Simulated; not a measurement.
# Simulated STM of Ni(110) with every third atom of each close-packed row removed, part 4 of 5

What would an STM show on Ni(110) with every third atom of each close-packed row removed at several biases?

Plane-wave DFT, PBE-D3(BJ), built-in PAW (the session's first sound run).

So far, work function, upper face (eV): step 2 (relaxing the slab, PBE D3(BJ)) 4.46; step 3 (images and spectra, PBE D3(BJ)) 4.46; step 4 (another functional: hamiltonian.xc = "rpbe") 4.29.

## (5) Another functional: hamiltonian.xc = "r2scan"

This step: plane-wave DFT, r2SCAN, built-in PAW; Tersoff-Hamann images, but for the change named below.

The geometry is kept and the functional is r2SCAN; other changes against the main runs: but for the change named below files, cutoff 420 → 500 and no dispersion term, which doesn't act on the electrons.

input.yaml reads:

```yaml
crystal:
  lattice:
    - [3.52, 0.0, 0.0]
    - [0.0, 7.4670476093, 0.0]
    - [0.0, 0.0, 21.9780317396]
  atoms:
    - { symbol: Ni, position: [0.0, 1.7e-09, 0.3867498282], spin: 0.7 }
    - { symbol: Ni, position: [0.0, 0.3333333317, 0.3867498282], spin: 0.7 }
    - { symbol: Ni, position: [0.0, 0.6666666667, 0.3867498282], spin: 0.7 }
    - { symbol: Ni, position: [0.5, 0.1666666667, 0.4433749141], spin: 0.7 }
    - { symbol: Ni, position: [0.5, 0.5000000017, 0.4433749141], spin: 0.7 }
    - { symbol: Ni, position: [0.5, 0.8333333317, 0.4433749141], spin: 0.7 }
    - { symbol: Ni, position: [0.0, -0.0016370614, 0.4974990542], spin: 0.7 }
    - { symbol: Ni, position: [0.0, 0.3349703948, 0.4974990542], spin: 0.7 }
    - { symbol: Ni, position: [0.0, 0.6666666667, 0.5005356756], spin: 0.7 }
    - { symbol: Ni, position: [0.5, 0.1666666667, 0.5561528876], spin: 0.7 }
    - { symbol: Ni, position: [0.5, 0.5015453676, 0.5552853696], spin: 0.7 }
    - { symbol: Ni, position: [0.5, 0.8317879657, 0.5552853696], spin: 0.7 }
    - { symbol: Ni, position: [0.0, 0.0024470241, 0.6048822674], spin: 0.7 }
    - { symbol: Ni, position: [0.0, 0.3308863092, 0.6048822674], spin: 0.7 }
magnetization:
  spin_polarized: true
kpoints:
  mp_grid: { grid: [18, 8, 1] }
hamiltonian:
  xc: r2scan
scf:
  occupations: { method: fermi_dirac, width: 0.05 }
  convergence: { dr2_threshold: 1.0e-09 }
  n_extra_bands: 28
efield:
  axis: 3
  dipole_correction: true
  ramp_position: 0.97
  ramp_width: 0.06
output:
  band_densities: [{ e_range: [-1.0, 0] }, { e_range: [0, 1.0] }]
  write_potential: true
  write_density: true
  volumetric_format: npy
```

Launch:

```bash
$ dft run input.yaml --threads 4 --pin off --max-ram 12288MiB --backend cpu --events-out ev --progress --plain --runs-dir out
```

Numbers of over 12 decimals in the logs are rounded to 6 here.

The program printed:

```text
[...]
Crystal: 14 atoms, lattice volume = 577.671 Å³
Basis set: ecut = 500 eV, 14683 PW (Γ), exchange–correlation on 108×240×648 points (64 copies of the dense FFT grid, shifted against one another)
Bands: 154, of which v1, the nominal top of the filled ones, is band 126 counted from 1 (125 counted from 0)
Symmetry: 4 space group operations
k-points: 50 of 144
[...]
Starting moments: Σ|m| = 9.8 μB on 14 of 14 sites
[...]
SCF iter   1: F=—  HF=-81808.331980 eV  |F-HF|=—  |Δ(HF+E_count)|=         —  Δρ=2.65e-2 (↑2.65e-2 ↓2.11e-2)  dr2=1.59e1  dr2_τ=8.87e-2  dr2_m=2.09e0  M=11.452 μB ∫|m|=12.091 μB  β_m=1.00  ethr=3.10e-3  p=0.000 e·Å  D=2.10e-7 V/Å  ΔV_dip=-0.00 eV  dr2_dipole=5.82e-5  V_vac-E_F(+/−)=7.38/7.38 eV  ⟨swp⟩=9.4  Hψ=77845  notcnv=0  defer=656
[...]
SCF iter  34: F=-81825.117476 eV  HF=-81825.117476 eV  |F-HF|=3.49e-10  |Δ(HF+E_count)|=  4.07e-10  Δρ=2.48e-7 (↑1.97e-8 ↓2.48e-7)  dr2=5.45e-10  dr2_τ=9.22e-13  dr2_m=7.85e-11  M=11.417 μB ∫|m|=13.918 μB  ethr=1.00e-12  p=-0.033 e·Å  D=-1.04e-2 V/Å  ΔV_dip=0.23 eV  dr2_dipole=2.69e-11  V_vac-E_F(+/−)=4.43/4.20 eV  ⟨swp⟩=6.0  Hψ=41245  notcnv=0
SCF 1 converged in 34 iterations: F = -81825.117476 eV  dr2 = 5.45e-10
[...]
Symmetry: 2 space group operations
k-points: 50 of 144 (time reversal used)
[...]
SCF iter   1: F=—  HF=-81825.117476 eV  |F-HF|=—  |Δ(HF+E_count)|=         —  Δρ=2.49e-7 (↑2.19e-8 ↓2.49e-7)  dr2=5.60e-10  dr2_τ=9.20e-13  dr2_m=7.69e-11  M=11.417 μB ∫|m|=13.918 μB  ethr=1.00e-12  p=-0.033 e·Å  D=-1.04e-2 V/Å  ΔV_dip=0.23 eV  dr2_dipole=2.70e-11  V_vac-E_F(+/−)=4.43/4.20 eV  ⟨swp⟩=1.3  Hψ=58716  notcnv=0
efield: sawtooth ramp at fractional position 0.9700 (kept from the solve that this one continues, or follows in the run), width 0.0600; the density the first Hamiltonian is built on has a dipole p = -0.033 e·Å; the dipole correction subtracts the counter field D = -1.04e-2 V/Å, which shifts the + side's vacuum level by +0.23 eV against the − side's; the planar-averaged density in the ramp window peaks in size at 2.4e-6 e/Å³
[...]
SCF iter   2: F=—  HF=-81825.117476 eV  |F-HF|=—  |Δ(HF+E_count)|=   2.00e-8  Δρ=7.35e-6 (↑1.17e-6 ↓7.35e-6)  dr2=9.16e-7  dr2_τ=7.93e-10  dr2_m=5.17e-8  M=11.417 μB ∫|m|=13.918 μB  β_m=1.20  ethr=1.00e-12  p=-0.033 e·Å  D=-1.04e-2 V/Å  ΔV_dip=0.23 eV  dr2_dipole=1.53e-7  V_vac-E_F(+/−)=4.43/4.20 eV  ⟨swp⟩=2.0  Hψ=57493  notcnv=0
[...]
SCF iter   4: F=—  HF=-81825.117476 eV  |F-HF|=—  |Δ(HF+E_count)|=   1.79e-8  Δρ=1.78e-6 (↑1.44e-6 ↓1.78e-6)  dr2=1.57e-7  dr2_τ=2.28e-10  dr2_m=6.52e-10  M=11.417 μB ∫|m|=13.918 μB  β_m=1.20  ethr=1.00e-12  p=-0.033 e·Å  D=-1.04e-2 V/Å  ΔV_dip=0.23 eV  dr2_dipole=2.89e-8  V_vac-E_F(+/−)=4.43/4.20 eV  ⟨swp⟩=2.0  Hψ=54841  notcnv=0  κ⁻¹=3.1e-1(r=2)
[...]
this state was not tested for a lower state beside it, because the mixer in use, unlike msr1, does not test its closes by its own steps (another_mixer; see scf.mixing.algorithm and scf.lower_state_search)
SCF converged after 34 iterations
an eigenvalue changed by more than its tolerance at an iteration that met the thresholds in force, so the SCF went on 2 times, its first undamped step at iteration 32: the last check found none over its tolerance
Magnetization: 11.4175 μB (131.7087 up, 120.2913 down)
Absolute magnetization: 13.9300 μB (∫|ρ↑−ρ↓|, with the PAW one-centre terms)
[...]
Per-site moments (μB) at R_I (Å): [(0.956066, 1.004058), (0.956066, 1.004058), (0.990257, 1.026719), (0.774549, 1.018130), (0.778286, 1.013033), (0.778286, 1.013033), (0.823535, 0.973611), (0.823535, 0.973611), (0.814426, 1.015933), (0.784696, 0.988989), (0.849414, 1.002781), (0.849414, 1.002781), (1.044833, 0.973611), (1.044833, 0.973611)]
Free energy (F): -81825.117476 eV
[...]
Internal energy: -81825.004693 eV  (E = F + TS)
E sigma→0 (E₀):  -81825.061085 eV
Entropy (-TS):   -0.112783 eV (-8.056 meV/atom)
Fermi energy:    1.642347 eV
Dipole field:    D = -0.010380 V/Å  (p = -0.033137 e·Å, saw-weighted, corrected)
Work function:   Φ+ = 4.4306 eV   Φ− = 4.2025 eV
[...]
--- Band table (eV; the first three rows and the last of 100) ---
  k-point 0 ↑: bands = [... 122 lower, 0.5130, 0.5290, 0.5345, 0.5407, 0.5454, 0.5827, 0.5923, 0.6525, ... 24 higher]
  k-point 1 ↑: bands = [... 122 lower, 0.5030, 0.5184, 0.5247, 0.5464, 0.5501, 0.5879, 0.6860, 0.7117, ... 24 higher]
  k-point 2 ↑: bands = [... 122 lower, 0.4775, 0.4837, 0.5171, 0.5333, 0.5703, 0.6049, 0.6650, 0.7165, ... 24 higher]
  k-point 49 ↓: bands = [... 122 lower, 1.9083, 1.9378, 1.9482, 2.0059, 2.0156, 2.0910, 2.1434, 2.3433, ... 24 higher]
--- Band densities, each state counted as filled ---
  window                                       electrons  max residual (eV)  cut levels
  e_range: [-1, 0]                  3.277778 + 17.763889             3.6e-6           0
  e_range: [0, 1]                   2.013889 + 11.847222             2.0e-4           0
```

Run time: 49 min. Hardware: 4 threads of Arm Neoverse V2, shared host; peak memory 11 GiB.

This step gave:

```
energy at zero smearing        : -81825.0611 eV
total moment                   : 11.42 μB
work function, upper face      : 4.431 eV
work function, lower face      : 4.203 eV
dipole along the normal        : -0.03314 e·Å
decay constant at -1 V         : 1.189 Å⁻¹
decay constant at +1 V         : 1.115 Å⁻¹
step between the vacuum levels : 0.2281 eV
```

Tip height over the top atom over a1 and a2. Constant current at the density 2.076e-04 e/Å^3, sample bias -1 V.

Values in Å, 12 rows by 16 columns, each cell a mean:
```
3.11 3.10 3.09 3.08 3.06 3.04 3.03 3.02 3.02 3.02 3.04 3.05 3.07 3.08 3.10 3.10
2.97 2.97 2.96 2.95 2.93 2.92 2.91 2.90 2.90 2.90 2.91 2.92 2.94 2.95 2.96 2.97
2.76 2.76 2.75 2.75 2.74 2.73 2.72 2.72 2.72 2.72 2.72 2.73 2.74 2.75 2.76 2.76
2.60 2.60 2.59 2.59 2.59 2.59 2.59 2.59 2.59 2.59 2.59 2.59 2.59 2.59 2.60 2.60
2.65 2.65 2.64 2.64 2.64 2.63 2.63 2.63 2.63 2.63 2.63 2.63 2.64 2.64 2.65 2.65
2.85 2.84 2.84 2.83 2.82 2.81 2.80 2.79 2.79 2.79 2.80 2.81 2.82 2.83 2.84 2.85
3.04 3.03 3.02 3.01 2.99 2.98 2.97 2.96 2.96 2.96 2.97 2.99 3.00 3.02 3.03 3.04
3.14 3.14 3.13 3.11 3.09 3.08 3.06 3.05 3.05 3.05 3.07 3.08 3.10 3.12 3.13 3.14
3.18 3.18 3.17 3.15 3.13 3.12 3.10 3.09 3.09 3.09 3.11 3.12 3.14 3.16 3.17 3.18
3.19 3.18 3.17 3.16 3.14 3.12 3.11 3.10 3.09 3.10 3.11 3.13 3.15 3.16 3.18 3.18
3.19 3.18 3.17 3.16 3.14 3.12 3.10 3.10 3.09 3.10 3.11 3.13 3.15 3.16 3.18 3.18
3.17 3.17 3.16 3.14 3.13 3.11 3.09 3.08 3.08 3.09 3.10 3.11 3.13 3.15 3.16 3.17
```
Columns: a1 from 0 to 0.963; rows upwards: a2 from 0 to 0.967.

Tip height over the top atom over a1 and a2. Constant current at the density 2.075e-04 e/Å^3, sample bias -1 V, tip polarisation 0.4 along the up spin.

Values in Å, 12 rows by 16 columns, each cell a mean:
```
3.11 3.10 3.09 3.08 3.06 3.04 3.02 3.01 3.01 3.01 3.03 3.05 3.07 3.08 3.10 3.11
2.97 2.96 2.95 2.94 2.92 2.90 2.89 2.88 2.88 2.88 2.89 2.91 2.93 2.94 2.96 2.97
2.75 2.74 2.74 2.72 2.71 2.70 2.69 2.69 2.68 2.69 2.70 2.71 2.72 2.73 2.74 2.74
2.58 2.58 2.57 2.57 2.56 2.56 2.55 2.55 2.55 2.55 2.55 2.56 2.56 2.57 2.57 2.58
2.63 2.63 2.62 2.62 2.61 2.60 2.60 2.59 2.59 2.59 2.60 2.60 2.61 2.62 2.63 2.63
2.84 2.83 2.82 2.81 2.80 2.78 2.77 2.76 2.76 2.77 2.78 2.79 2.80 2.82 2.83 2.83
3.04 3.03 3.02 3.00 2.99 2.97 2.95 2.94 2.94 2.95 2.96 2.97 2.99 3.01 3.03 3.03
3.15 3.14 3.13 3.11 3.09 3.08 3.06 3.05 3.04 3.05 3.06 3.08 3.10 3.12 3.14 3.14
3.20 3.19 3.18 3.16 3.14 3.12 3.11 3.09 3.09 3.10 3.11 3.13 3.15 3.17 3.19 3.19
3.21 3.20 3.19 3.17 3.15 3.13 3.11 3.10 3.10 3.11 3.12 3.14 3.16 3.18 3.19 3.20
3.20 3.20 3.19 3.17 3.15 3.13 3.11 3.10 3.10 3.10 3.12 3.14 3.16 3.18 3.19 3.20
3.18 3.18 3.17 3.15 3.13 3.11 3.09 3.08 3.08 3.09 3.10 3.12 3.14 3.16 3.17 3.18
```
Columns: a1 from 0 to 0.963; rows upwards: a2 from 0 to 0.967.

Tip height over the top atom over a1 and a2. Constant current at the density 2.227e-04 e/Å^3, sample bias +1 V.

Ten even steps from '0' (2.51 Å) to '9' (3.19 Å), each cell a mean:
```
999988888888888888888888999
888888777777777777777788888
666666666666666666666666666
555444444444444444444444455
333333333222222222233333333
111111111111111111111111111
000000000000000000000000000
000000000000000000000000000
111111111111111111111111111
333333333333222233333333333
555554444444444444444445555
777766666666666666666666777
888888777777777777777788888
999998888888888888888889999
999999999988888888999999999
999999999999888899999999999
999999999999888899999999999
999999999998888889999999999
999999999998888889999999999
999999999999888899999999999
999999999999888899999999999
999999999988888888999999999
```
Columns: a1 from 0 to 0.963; rows upwards: a2 from 0 to 0.967.

Tip height over the top atom over a1 and a2. Constant current at the density 1.949e-04 e/Å^3, sample bias +1 V, tip polarisation 0.4 along the up spin.

Ten even steps from '0' (2.53 Å) to '9' (3.18 Å), each cell a mean:
```
999888888888888888888888899
888887777777777777777778888
666666666666666666666666666
444444444444444444444444444
333333332222222222223333333
111111111111111111111111111
000000000000000000000000000
000000000000000000000000000
111111111111111111111111111
333333333333222233333333333
555544444444444444444444555
666666666666666666666666666
888888777777777777777788888
999988888888888888888888999
999999999988888888999999999
999999999999888899999999999
999999999999988999999999999
999999999999888899999999999
999999999999888899999999999
999999999999988999999999999
999999999999888899999999999
999999999988888888999999999
```
Columns: a1 from 0 to 0.963; rows upwards: a2 from 0 to 0.967.

Site moment by atom:

| atom | site moment (μB) |
| --- | --- |
| Ni1 | 0.96 |
| Ni2 | 0.96 |
| Ni3 | 0.99 |
| Ni4 | 0.77 |
| Ni5 | 0.78 |
| Ni6 | 0.78 |
| Ni7 | 0.82 |
| Ni8 | 0.82 |
| Ni9 | 0.81 |
| Ni10 | 0.78 |
| Ni11 | 0.85 |
| Ni12 | 0.85 |
| Ni13 | 1.04 |
| Ni14 | 1.04 |

The work function comes to 4.43 eV, -0.03 eV from the first level.

## (6) The same run with other settings

This step: plane-wave DFT, PBE-D3(BJ), built-in PAW; Tersoff-Hamann images.

A run with a changed input: it repeats the earlier run that gave the images with kpoints.mp_grid.grid from [18, 8, 1] to [4, 2, 1]; its output block differs too.

input.yaml: that of step 5 with these lines changed.

```diff
@@ -23,5 +23,6 @@
 kpoints:
-  mp_grid: { grid: [18, 8, 1] }
+  mp_grid: { grid: [4, 2, 1] }
 hamiltonian:
-  xc: r2scan
+  xc: pbe
+  dispersion: d3bj
 scf:
```

The program printed:

```text
[...]
Crystal: 14 atoms, lattice volume = 577.671 Å³
Basis set: ecut = 420 eV, 11319 PW (Γ)
Bands: 154, of which v1, the nominal top of the filled ones, is band 126 counted from 1 (125 counted from 0)
Symmetry: 4 space group operations
k-points: 6 of 8
[...]
Starting moments: Σ|m| = 9.8 μB on 14 of 14 sites
[...]
SCF iter   1: F=—  HF=-81738.545711 eV  |F-HF|=—  |Δ(HF+E_count)|=         —  Δρ=2.91e-2 (↑2.61e-2 ↓2.91e-2)  dr2=1.57e1  dr2_m=3.18e0  M=12.131 μB ∫|m|=12.640 μB  β_m=1.00  ethr=3.10e-3  p=0.000 e·Å  D=6.05e-7 V/Å  ΔV_dip=-0.00 eV  dr2_dipole=2.13e-4  V_vac-E_F(+/−)=6.95/6.95 eV  ⟨swp⟩=9.5  Hψ=9003  notcnv=0  defer=69
[...]
SCF iter  22: F=-81752.305854 eV  HF=-81752.305854 eV  |F-HF|=5.53e-10  |Δ(HF+E_count)|=  1.31e-10  Δρ=5.59e-8 (↑2.13e-8 ↓5.59e-8)  dr2=3.54e-11  dr2_m=3.39e-12  M=9.594 μB ∫|m|=10.982 μB  ethr=1.00e-12  p=0.004 e·Å  D=1.40e-3 V/Å  ΔV_dip=-0.03 eV  dr2_dipole=4.92e-12  V_vac-E_F(+/−)=4.45/4.48 eV  ⟨swp⟩=2.0  Hψ=4201  notcnv=0
SCF 1 converged in 22 iterations: F = -81752.305854 eV  dr2 = 3.54e-11
[...]
SCF converged after 22 iterations
[...]
Magnetization: 9.5942 μB (130.7971 up, 121.2029 down)
Absolute magnetization: 10.9920 μB (∫|ρ↑−ρ↓|, with the PAW one-centre terms)
[...]
Per-site moments (μB) at R_I (Å): [(0.775171, 1.004058), (0.775171, 1.004058), (0.797363, 1.026719), (0.658838, 1.018130), (0.653545, 1.013033), (0.653545, 1.013033), (0.708719, 0.973611), (0.708719, 0.973611), (0.663422, 1.015933), (0.653302, 0.988989), (0.695739, 1.002781), (0.695739, 1.002781), (0.820508, 0.973611), (0.820508, 0.973611)]
Free energy (F): -81752.305854 eV
[...]
Internal energy: -81752.106438 eV  (E = F + TS)
E sigma→0 (E₀):  -81752.206146 eV
Entropy (-TS):   -0.199415 eV (-14.244 meV/atom)
Fermi energy:    1.549125 eV
Dipole field:    D = 0.001400 V/Å  (p = 0.004469 e·Å, saw-weighted, corrected)
Work function:   Φ+ = 4.4529 eV   Φ− = 4.4837 eV
[...]
--- Band table (eV; the first three rows and the last of 12) ---
  k-point 0 ↑: bands = [... 122 lower, 0.8590, 0.8863, 0.8981, 0.9172, 0.9634, 0.9933, 0.9990, 1.0117, ... 24 higher]
  k-point 1 ↑: bands = [... 122 lower, 0.8396, 0.8673, 0.8779, 0.9435, 0.9583, 0.9708, 1.1195, 1.1252, ... 24 higher]
  k-point 2 ↑: bands = [... 122 lower, 0.7611, 0.7908, 0.8098, 0.8502, 0.9098, 0.9149, 0.9645, 1.0201, ... 24 higher]
  k-point 5 ↓: bands = [... 122 lower, 1.7077, 1.7497, 1.7515, 1.7860, 1.8005, 1.8576, 1.8612, 1.9580, ... 24 higher]
--- Band densities, each state counted as filled ---
  window                                       electrons  max residual (eV)  cut levels
  e_range: [-1, 0]                 16.500000 + 21.875000             3.0e-6           0
  e_range: [0, 1]                   2.500000 + 10.625000             4.7e-4           0
```

Wall time 72 s (4 threads); peak memory 2.3 GiB.

| quantity | this run | earlier run | difference |
| --- | --- | --- | --- |
| work function, upper face (eV) | 4.453 | 4.463 | -0.010 |
| dipole along the normal (e·Å) | 0.004469 | 0.002433 | 0.0020 |
| total moment (μB) | 9.594 | 10.06 | -0.47 |
| decay constant at -1 V (Å⁻¹) | 1.173 | 1.173 | 8.9e-4 |
| corrugation at -1 V, setpoint from 3 Å (Å) | 0.7689 | 0.7844 | -0.016 |
| corrugation at -1 V, setpoint from 3 Å, polarised tip (Å) | 0.8305 | 0.8528 | -0.022 |
| decay constant at +1 V (Å⁻¹) | 1.093 | 1.091 | 0.0015 |
| corrugation at +1 V, setpoint from 3 Å (Å) | 0.7321 | 0.7354 | -0.0033 |

What moves beyond 0.01 in its unit (for the dipole 0.5 % and 5e-5 e·Å, for corrugations under 0.1 Å a tenth of their size): dipole along the normal (+0.00204 e·Å), total moment (-0.465 μB), corrugation at -1 V, setpoint from 3 Å, polarised tip (-0.0222 Å), corrugation at -1 V, setpoint from 3 Å (-0.0155 Å) and work function, upper face (-0.0101 eV).

The change shows in the results, which are not taken further.

(Part 4 of 5 ends here.)

[Logs are printed without paths, hosts, clocks, repeated set-up lines and the standing remarks that a program may print on its own settings, such as how far it seeks lower states.]

[Hosts, paths, dates, database ids (printed as entryN), source tags and the programs' standing remarks are cut or masked in the printed files.]
